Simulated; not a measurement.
**Ionisation potential and electron affinity of PtSe2 (1T monolayer)**

Aim: where the band edges of PtSe2 (1T monolayer) lie below the vacuum, level by level.

Program: an electronic-structure code. Level of theory: density functionals and G0W0, plane waves, PAW, Coulomb interaction cut off across the vacuum. Results are calculated unless marked as measured.

### Step 1. The starting structure

The cell holds 3 atoms: 1 Pt and 2 Se. Its edges and angles: a = 3.750 Å, b = 3.750 Å, c = 28.400 Å, α = 90.0°, β = 90.0°, γ = 120.0°. Vacuum lies along c.

The structure was relaxed with PBE. The runs that relaxed it are not among those shown. Spin-orbit coupling is left out unless a step names it. The default PAW set here is soft_2. Its files were made with PBE. The Coulomb interaction is cut off across the vacuum.

### Step 2. PBE, 6×6×1 mesh

The cheap functional maps the bands first; the places of the edges decide which points the dearer methods must see.

This step: DFT, PBE, plane waves, PAW.

input.yaml

```yaml
crystal:
  lattice:
    - [3.7504907858, 0.0, 0.0]
    - [-1.8752453929, 3.2480202972, 0.0]
    - [0.0, 0.0, 28.4]
  atoms:
    - { symbol: Pt, position: [0.0, 0.0, 0.5] }
    - { symbol: Se, position: [0.3333333333, 0.6666666667, 0.5459659458] }
    - { symbol: Se, position: [0.6666666667, 0.3333333333, 0.4540340542] }
  periodic: [true, true, false]
kpoints:
  mp_grid: { grid: [6, 6, 1] }
  band_path:
    path:
      - [0, 0, 0]
      - [0.5, 0, 0]
      - [0.3333333333333, 0.3333333333333, 0]
      - [0, 0, 0]
    npoints: 10
hamiltonian:
  xc: pbe
scf:
  occupations: { method: fermi_dirac, width: 0.02 }
  n_extra_bands: 5
output:
  eigenvalues: true
  forces: true
  stress: true
  write_density: true
  write_potential: true
  elf: true
  volumetric_format: npy
```

On the command line:

```
dft run input.yaml --threads 3 --pin off --max-ram 92160MiB --backend cuda --events-out ev --progress --plain --runs-dir out --devices 1 --max-vram 13GiB
```

Numbers of over 12 decimals in the logs are rounded to 6 here.

What it wrote:

```text
scf.n_extra_bands = 5 over 25 filled bands (N_el = 50.0): the run solves 30 bands
GPUs: using 1 of 1 available (devices: 1).
Engine: dft, x86_64-unknown-linux-gnu
Pseudopotentials: kind: paw
Pseudopotential: Pt, paw, valence charge 18, recommended cutoff 420 eV (normal), Pt.paw
Pseudopotential: Se, paw, valence charge 16, recommended cutoff 420 eV (normal), Se.paw
Functional definition: PBE
  parameter kappa = 0.804
  parameter beta = 0.066725
  exchange = pbe_x(kappa = kappa, mu = beta*pi^2/3)
  correlation = pbe_c(beta = beta)
device memory: the entry about to start is reckoned to put 4.2 GiB on a device that reports 47.3 GiB free (of which the cap on the GPU budget leaves the run 13.0 GiB)
GPU FFT provider: cuFFT
GPU libraries: cuBLAS 13.8.2, cuFFT 12.4.0, cuSOLVER 12.3.4
Crystal: 3 atoms, lattice volume = 345.959 Å³
Basis set: ecut = 420 eV, 6803 PW (Γ), exchange–correlation on 54×54×384 points (8 copies of the dense FFT grid, shifted against one another)
Bands: 30, of which v1, the nominal top of the filled ones, is band 25 counted from 1 (24 counted from 0)
Symmetry: 12 space group operations
Space group: P-3m1 (ITA 164), of the structure as read, at distance tolerance 7.0e-5 Å
k-points: 7 of 36
Non-local potential: Pt, projectors of the file, l = 0: 3, l = 1: 2, l = 2: 2, l = 3: 1
Non-local potential: Se, projectors of the file, l = 0: 2, l = 1: 2, l = 2: 3, l = 3: 1
PAW form: soft (Blöchl's): semilocal exchange-correlation on the pseudo side does not see the compensation charge
PAW one-centre angular grid: Pt, 590 points (default); XC on 64 Gauss nodes
PAW one-centre angular grid: Se, 590 points (default); XC on 64 Gauss nodes
Initial density: superposition of atomic densities (neutral atoms: chi_scale 0, normalization atom), corrected by the library's trained network
Initial wavefunctions: pseudopotential atomic-orbital guess
GPU buffer pool allocated for 139968 grid points (all kernels)
GPU transforms: local potential and band sums: pruned to the plane-wave sphere, on 25×25×192
Functional: x = pbe(κ = 0.804, μ = 0.219515), c = pbe(β = 0.066725)
SCF iter   1: F=—  HF=-23462.365092 eV  |F-HF|=—  |Δ(HF+E_count)|=         —  Δρ=1.43e-3  dr2=8.27e-3  ethr=1.77e-3  ⟨swp⟩=12.7  Hψ=1276  notcnv=0
preconditioner: auto → Resta (q_TF=auto, 1.976 Å⁻¹)  ε∞=2.0  [insulator: Δε(μ)=1.683 eV  Ē_g=9.289 eV  σ=0.020 eV  W_gap=1.00  n_scr=34 (ndim 8)  ℏωp=9.4 eV  f_vac=0.782  D(μ)=0.00/eV (n_scr^D=0)  ε∞_Penn≈2.0  vacuum switching on, ρ_ref=6.3e-3 e/Å³]
SCF iter   2: F=—  HF=-23462.359689 eV  |F-HF|=—  |Δ(HF+E_count)|=   5.40e-3  Δρ=1.07e-3  dr2=7.37e-3  ethr=1.65e-5  ⟨swp⟩=4.0  Hψ=627  notcnv=0  defer=7
SCF iter   3: F=—  HF=-23462.358654 eV  |F-HF|=—  |Δ(HF+E_count)|=   1.03e-3  Δρ=4.45e-4  dr2=4.55e-4  ethr=1.47e-5  ⟨swp⟩=2.4  Hψ=290  notcnv=0  defer=7
SCF iter   4: F=—  HF=-23462.358847 eV  |F-HF|=—  |Δ(HF+E_count)|=   1.92e-4  Δρ=8.94e-5  dr2=4.23e-5  ethr=9.10e-7  ⟨swp⟩=3.1  Hψ=409  notcnv=0  defer=7
SCF iter   5: F=—  HF=-23462.359004 eV  |F-HF|=—  |Δ(HF+E_count)|=   1.58e-4  Δρ=3.21e-5  dr2=3.11e-6  ethr=8.45e-8  ⟨swp⟩=3.3  Hψ=316  notcnv=0  defer=7
SCF iter   6: F=—  HF=-23462.359006 eV  |F-HF|=—  |Δ(HF+E_count)|=   1.97e-6  Δρ=9.64e-6  dr2=4.34e-7  ethr=6.23e-9  ⟨swp⟩=3.0  Hψ=434  notcnv=0  defer=7
SCF iter   7: F=-23462.359006 eV  HF=-23462.359006 eV  |F-HF|=2.88e-8  |Δ(HF+E_count)|=   9.12e-9  Δρ=1.29e-6  dr2=8.35e-9  ethr=2.00e-10  ⟨swp⟩=24.6  Hψ=2084  notcnv=0
SCF 1 converged in 7 iterations: F = -23462.359006 eV  dr2 = 8.35e-9
  Residual-converged pass: ⟨swp⟩=1.0  Hψ=238  notcnv=0  max |occ|·‖R‖ = 7.0e-9 eV (tolerance 1.0e-8 eV)  dr2=8.35e-9  dr2_onsite=1.86e-10  max |Δocc| = 0.0e0
[...]
device memory: the entry about to start is reckoned to put 3.0 GiB on a device that reports 47.3 GiB free (of which the cap on the GPU budget leaves the run 13.0 GiB)
NSCF: frozen V_eff on 31 k-points
WARN: The input density's exchange-correlation potential varies sharply where the density is thin. Do not read a vacuum level from v_tot or v_xc, or from such a field of the output density. On a cell that repeats whose density bears no net charge and no dipole along the vacuum's axis use v_es (v_loc + v_h of the components); under efield.dipole_correction with no amplitude use v_es + v_field, which holds any external [...]
SCF converged after 7 iterations
Free energy (F): -23462.359006 eV
Harris-Foulkes:  -23462.359006 eV  (|F-HF|=2.88e-8)
Internal energy: -23462.359006 eV  (E = F + TS)
E sigma→0 (E₀):  -23462.359006 eV
Fermi energy:    -4.907852 eV
--- Per-component energies (eV) ---
  E_band       = -1846.977782
  E_kinetic    = 872.336178
  E_local      = -114070.982969  (includes V_loc(G=0)·N_el)
  E_nonlocal   = -990.878201
  E_hartree    = 56346.838104
  E_xc         = -469.374718
  E_vxc        = -498.066133  (∫ρ·V_xc dr)
  E_paw        = -13277.736306  (= ΣΔE_a)
  E_vpaw       = 146.941325  (= ΣTr[D̂ρ^β])
  E_aug_tail   = -0.001003  (compensation charges beyond the density's cutoff)
  E_ewald      = 48127.439908
  E_smearing   = -0.000000  (= −TS)
  E_closure    = -0.000000  (closes the sum)
  Σ components = -23462.359006   (vs F -23462.359006, Δ=0.00e0)
--- Forces (eV/Å), atoms counted from 1 ---
  atom   1  Pt     0.00000000     0.00000000     0.00000000
  atom   2  Se    -0.00000000    -0.00000000     0.00282783
  atom   3  Se    -0.00000000     0.00000000    -0.00282783
  max |Σ_I F_I| component: 1.73e-18 eV/Å
--- 2D stress c σ (N/m, compression-positive) ---
        0.004067      -0.000000       0.000000
       -0.000000       0.004067       0.000000
        0.000000       0.000000       0.000000
  P = ½ c Tr σ = 0.0041 N/m
--- Band table (eV; the first three rows and the last of 7) ---
  k-point 0: bands = [... 21 lower, -6.9170, -6.2778, -5.7465, -5.7465, -2.7844, -2.7844, -1.2113 (-1.2115°), -0.4605, ... 1 higher]
  k-point 1: bands = [... 21 lower, -7.6326, -5.9263, -5.8683, -5.8191, -4.0742, -3.0911, -0.3858 (-0.3867°), -0.0507, ... 1 higher]
  k-point 2: bands = [... 21 lower, -7.9546, -7.0552, -6.5792, -6.2520, -3.9458, -3.1327, -0.7342, 0.7737, ... 1 higher]
  k-point 6: bands = [... 21 lower, -8.1950, -7.8904, -6.6770, -6.6770, -3.9178, -3.9178, 0.3763, 2.4464, ... 1 higher]
  ° read free of the cell's end (the report's vacuum.weakly_bound_levels)
```

Run time: 9.6 s. Hardware: 1 × NVIDIA H100 80GB HBM3 (shared by 6 runs) with 3 threads of AMD EPYC 7R13 (Zen 3), shared host; peak memory 1 GiB; 9.1 s of CPU time.

This step gave:

```yaml
filled_bands: 25
gap: 1.409 eV
valence_top_at: k = (0.133, 0.133, 0.000)
conduction_bottom_at: k = (0.250, 0.000, 0.000)
least_direct_gap: 1.550 eV
cell_height: 28.40 Å
thickness_between_outer_atoms: 2.611 Å
ionisation_potential_top_face: 5.743 eV
electron_affinity_top_face: 4.333 eV
```

The gap is indirect, with the least direct gap 0.14 eV higher.

The planar mean of the electrostatic potential energy by height above the sheet's middle:

```tsv
height above the sheet's middle (Å)	planar mean of the electrostatic potential energy (eV)
-5.0	-0.00126
-4.5	-0.00491
-4.0	-0.0189
-3.5	-0.0759
-3.0	-0.310
-2.5	-1.30
-2.0	-5.35
-1.5	-7.99
-1.0	-9.76
-0.5	-14.9
0.0	-17.8
0.5	-14.9
1.0	-9.76
1.5	-7.99
2.0	-5.35
2.5	-1.30
3.0	-0.310
3.5	-0.0759
4.0	-0.0189
4.5	-0.00491
5.0	-0.00126
```

### Step 3. r2SCAN, 9×9×1 mesh

The meta-GGA depends on the orbitals through the kinetic-energy density, which usually opens the gap somewhat.

This step: DFT, r2SCAN, plane waves, PAW.

input.yaml

```yaml
crystal:
  lattice:
    - [3.7504907858, 0.0, 0.0]
    - [-1.8752453929, 3.2480202972, 0.0]
    - [0.0, 0.0, 28.4]
  atoms:
    - { symbol: Pt, position: [0.0, 0.0, 0.5] }
    - { symbol: Se, position: [0.3333333333, 0.6666666667, 0.5459659458] }
    - { symbol: Se, position: [0.6666666667, 0.3333333333, 0.4540340542] }
  periodic: [true, true, false]
kpoints:
  mp_grid: { grid: [9, 9, 1] }
  band_path:
    path:
      - [0.0, 0.0, 0.0]
      - [0.5, 0.0, 0.0]
      - [0.3333333333, 0.3333333333, 0.0]
      - [0.1333333333, 0.1333333333, 0.0]
      - [0.25, 0.0, 0.0]
      - [0.2, 0.0, 0.0]
    npoints: 1
hamiltonian:
  xc: r2scan
scf:
  occupations: { method: fixed }
  n_extra_bands: 5
output:
  eigenvalues: true
  forces: true
  stress: true
```

What it wrote:

```text
[...]
GPUs: using 1 of 1 available (devices: 1).
[...]
GPU FFT provider: cuFFT
GPU libraries: cuBLAS 13.8.2, cuFFT 12.4.0, cuSOLVER 12.3.4
Crystal: 3 atoms, lattice volume = 345.959 Å³
Basis set: ecut = 500 eV, 8743 PW (Γ), exchange–correlation on 120×120×864 points (64 copies of the dense FFT grid, shifted against one another)
Bands: 30, of which v1, the nominal top of the filled ones, is band 25 counted from 1 (24 counted from 0)
Symmetry: 12 space group operations
[...]
k-points: 12 of 81
[...]
GPU buffer pool allocated for 194400 grid points (all kernels)
GPU transforms: local potential: pruned to the plane-wave sphere, on 27×27×216; band sums: pruned to the plane-wave sphere, on 30×30×216
[...]
--- Forces (eV/Å), atoms counted from 1 ---
  atom   1  Pt    -0.00000000    -0.00000000     0.00000000
  atom   2  Se    -0.00000000    -0.00000000    -0.14684808
  atom   3  Se    -0.00000000     0.00000000     0.14684808
  max |Σ_I F_I| component: 1.73e-18 eV/Å
--- 2D stress c σ (N/m, compression-positive) ---
       -1.676714       0.000000       0.000000
       -0.000000      -1.676714      -0.000000
        0.000000       0.000000       0.000000
  P = ½ c Tr σ = -1.6767 N/m
--- Band table (eV; the first three rows and the last of 12) ---
  k-point 0: bands = [... 21 lower, -7.2484, -6.5463, -6.0476, -6.0476, -2.8924, -2.8924, -0.7653 (-0.7657°), -0.1173, ... 1 higher]
  k-point 1: bands = [... 21 lower, -7.6675, -6.3354, -6.1146, -6.0594, -3.6310, -3.0698, -0.3288 (-0.3306°), 0.1238, ... 1 higher]
  k-point 2: bands = [... 21 lower, -8.1949, -6.4475, -6.3002, -6.1394, -4.4320, -3.2756, 0.2354 (0.2348°), 0.4654, ... 1 higher]
  k-point 11: bands = [... 21 lower, -8.6424, -8.2296, -7.0410, -7.0410, -4.0259, -4.0259, 0.5365, 2.8866, ... 1 higher]
  ° read free of the cell's end (the report's vacuum.weakly_bound_levels)
[key lines of the parts left out:]
SCF converged after 7 iterations
Free energy (F): -23494.341356 eV
Fermi energy:    -6.047625 eV
```

It took 15 s on 1 × NVIDIA H100 80GB HBM3 (shared by 6 runs) with 3 threads; peak memory 1.5 GiB.

Numbers from this step:

* gap: 1.602 eV
* valence top at: k = (0.133, 0.133, 0.000)
* conduction bottom at: k = (0.000, 0.222, 0.000)
* least direct gap: 1.707 eV
* cell height: 28.40 Å
* thickness between outer atoms: 2.611 Å
* ionisation potential (top face): 6.034 eV
* electron affinity (top face): 4.432 eV

The gap stands +0.19 eV against PBE.

### Step 4. HSE06, 6×6×1 mesh

HSE06 mixes in a quarter of exact exchange at short range. Exchange couples all pairs of k points, which makes a full band path dear, so levels are read on the mesh and at chosen points.

This step: DFT, HSE06, plane waves, PAW.

Edit input.yaml of step 3 so:

```diff
@@ -11,3 +11,3 @@
 kpoints:
-  mp_grid: { grid: [9, 9, 1] }
+  mp_grid: { grid: [6, 6, 1] }
   band_path:
@@ -22,3 +22,3 @@
 hamiltonian:
-  xc: r2scan
+  xc: hse06
 scf:
@@ -26,5 +26,4 @@
   n_extra_bands: 5
+  convergence: { dr2_threshold: 1.0e-10 }
 output:
   eigenvalues: true
-  forces: true
-  stress: true
```

What it wrote:

```text
[...]
GPUs: using 1 of 1 available (devices: 1).
[...]
davidson cushion auto → on  (no smearing: the cushion is to keep the highest requested band from converging to the state above it; pin scf.eigensolver.cushion to override)
[...]
GPU FFT provider: cuFFT
GPU libraries: cuBLAS 13.8.2, cuFFT 12.4.0, cuSOLVER 12.3.4
Crystal: 3 atoms, lattice volume = 345.959 Å³
Basis set: ecut = 420 eV, 6803 PW (Γ)
[...]
k-point 0: bands = [... 21 lower, -7.8821, -6.7541, -6.2118, -6.2118, -2.5976, -2.5976, -0.9152, -0.3202, ... 1 higher]
  k-point 1: bands = [... 21 lower, -8.5829, -6.6307, -6.3831, -6.3520, -3.9827, -2.8969, -0.1839, 0.0692, ... 1 higher]
  k-point 2: bands = [... 21 lower, -9.0100, -7.8917, -7.2983, -6.8912, -3.8257, -2.9263, -0.3592, 1.0531, ... 1 higher]
  k-point 6: bands = [... 21 lower, -9.5616, -8.5836, -7.6343, -7.6343, -3.7554, -3.7554, 0.9106, 2.8109, ... 1 higher]
  the weakly bound empty levels are not read free of the cell's end (exact_exchange)
[key lines of the parts left out:]
Free energy (F): -23467.576143 eV
Fermi energy:    -6.211783 eV
```

The job ended after 38 s (1 × NVIDIA H100 80GB HBM3 (shared by 6 runs) with 3 threads; peak memory 1.6 GiB; 45 s of CPU time).

This step gave:

- gap: 1.968 eV
- valence top at: Γ
- conduction bottom at: k = (0.250, 0.000, 0.000)
- least direct gap: 2.127 eV
- ionisation potential (top face): 6.212 eV
- electron affinity (top face): 4.243 eV

The gap stands +0.56 eV against PBE, and the valence top moves to Γ.

### Step 5. PBE0, 6×6×1 mesh

PBE0 keeps its quarter of exact exchange at all distances, which suits crystals with ε∞ near 4 best.

This step: DFT, PBE0, plane waves, PAW.

Edit input.yaml of step 4 so:

```diff
@@ -22,3 +22,3 @@
 hamiltonian:
-  xc: hse06
+  xc: pbe0
 scf:
@@ -26,4 +26,7 @@
   n_extra_bands: 5
-  convergence: { dr2_threshold: 1.0e-10 }
 output:
   eigenvalues: true
+  write_density: true
+  write_potential: true
+  elf: true
+  volumetric_format: npy
```

What it wrote:

```text
[...]
GPUs: using 1 of 1 available (devices: 1).
[...]
GPU FFT provider: cuFFT
GPU libraries: cuBLAS 13.8.2, cuFFT 12.4.0, cuSOLVER 12.3.4
Crystal: 3 atoms, lattice volume = 345.959 Å³
Basis set: ecut = 420 eV, 6803 PW (Γ)
Bands: 30, of which v1, the nominal top of the filled ones, is band 25 counted from 1 (24 counted from 0)
Symmetry: 12 space group operations
[...]
k-points: 7 of 36
[...]
k-point 0: bands = [... 21 lower, -8.2890, -7.1251, -6.5446, -6.5446, -2.2510, -2.2510, -0.6266, -0.1136, ... 1 higher]
  k-point 1: bands = [... 21 lower, -8.9884, -6.9931, -6.7234, -6.6914, -3.6716, -2.5516, 0.0659, 0.2717, ... 1 higher]
  k-point 2: bands = [... 21 lower, -9.4220, -8.2743, -7.6606, -7.2461, -3.4948, -2.5722, -0.0028, 1.3239, ... 1 higher]
  k-point 6: bands = [... 21 lower, -9.9849, -8.9526, -8.0224, -8.0224, -3.4069, -3.4069, 1.2899, 3.1669, ... 1 higher]
  the weakly bound empty levels are not read free of the cell's end (exact_exchange)
[key lines of the parts left out:]
Free energy (F): -23464.633772 eV
Fermi energy:    -6.544631 eV
```

The job ended after 31 s (1 × NVIDIA H100 80GB HBM3 (shared by 6 runs) with 3 threads; peak memory 1.6 GiB; 31 s of CPU time).

Numbers from this step:

```yaml
gap: 2.590 eV
valence_top_at: Γ
conduction_bottom_at: k = (0.250, 0.000, 0.000)
least_direct_gap: 2.751 eV
ionisation_potential_top_face: 6.545 eV
electron_affinity_top_face: 3.954 eV
```

The gap stands +1.18 eV against PBE, and the valence top moves to Γ.

### Step 6. G0W0@PBE, 173 bands, 6×6×1 mesh

G0W0 replaces the xc potential by the self-energy, built once from these orbitals. Only a window of levels is corrected, while the sums run over the empty bands that the input names.

This step: G0W0 on PBE, plane waves, PAW.

input.yaml

```yaml
crystal:
  lattice:
    - [3.7504907858, 0.0, 0.0]
    - [-1.8752453929, 3.2480202972, 0.0]
    - [0.0, 0.0, 28.4]
  atoms:
    - { symbol: Pt, position: [0.0, 0.0, 0.5] }
    - { symbol: Se, position: [0.3333333333, 0.6666666667, 0.5459659458] }
    - { symbol: Se, position: [0.6666666667, 0.3333333333, 0.4540340542] }
  periodic: [true, true, false]
kpoints:
  mp_grid: { grid: [6, 6, 1] }
hamiltonian:
  xc: pbe
scf:
  occupations: { method: fixed }
gw:
  n_empty_bands: 148
  ecut_chi: 33.0
  qp_bands: [v2, c2]
  qp_kpoints: band_edges
  screening: { model: contour_deformation }
```

What it wrote:

```text
GPUs: using 1 of 1 available (devices: 1).
[...]
GPU FFT provider: cuFFT
GPU libraries: cuBLAS 13.8.2, cuFFT 12.4.0, cuSOLVER 12.3.4
Crystal: 3 atoms, lattice volume = 345.959 Å³
Basis set: ecut = 420 eV, 6803 PW (Γ)
Bands: 30, of which v1, the nominal top of the filled ones, is band 25 counted from 1 (24 counted from 0)
Symmetry: 12 space group operations
[...]
k-points: 7 of 36
[...]
1    27     -3.0912   -16.3841    -2.6828   -19.9503  0.6935    -2.1479    -2.2077  root
[...]
6    24     -6.6770   -25.1476     3.7332   -21.3767  0.6893    -6.7148    -6.7147  root
     6    25     -6.6770   -25.1476     3.7332   -21.3767  0.6893    -6.7148    -6.7147  root
     6    26     -3.9179   -15.7898    -2.5696   -19.1964  0.7124    -3.0430    -3.0810  root
     6    27     -3.9179   -15.7898    -2.5696   -19.1964  0.7124    -3.0430    -3.0810  root
[key lines of the parts left out:]
SCF converged after 6 iterations
Free energy (F): -23462.358992 eV
Fermi energy:    -5.746598 eV
```

The job ended after 15 s (1 × NVIDIA H100 80GB HBM3 (shared by 6 runs) with 3 threads; peak memory 1.3 GiB; 22 s of CPU time).

This step gave:

```
bands summed                                 : 173
plane waves in the screening matrix          : 153
G0W0 gap on the mesh                         : 2.394 eV
k of the valence top                         : 0, 0, 0
k of the conduction bottom                   : 0, 0.1667, 0
starting gap on the mesh                     : 1.672 eV
least direct G0W0 gap on the computed points : 2.487 eV
```

The gap on the mesh goes from 1.67 eV to 2.39 eV, a correction of +0.72 eV. Between the two edge states, bare exchange in place of the xc potential would open the gap by 4.58 eV, and correlation takes back 3.85 eV. The start differs from the 1.41 eV found before because this mesh misses an edge.

[end of part 1 of 2]

[Paths, hosts, dates, memory and timing lines, banners, echoed tables and standing remarks are left out of the program output.]

[Logs are printed without paths, hosts, clocks, repeated set-up lines and the standing remarks that a program may print on its own settings, such as how far it seeks lower states.]

[Runs of the session that timed out or met a known fault of the program may be left out.]

[Cells called generated may have been cut or substituted from an entry of the Crystallography Open Database or the Materials Project.]

[Hosts, paths, dates, database ids (printed as entryN), source tags and the programs' standing remarks are cut or masked in the printed files.]
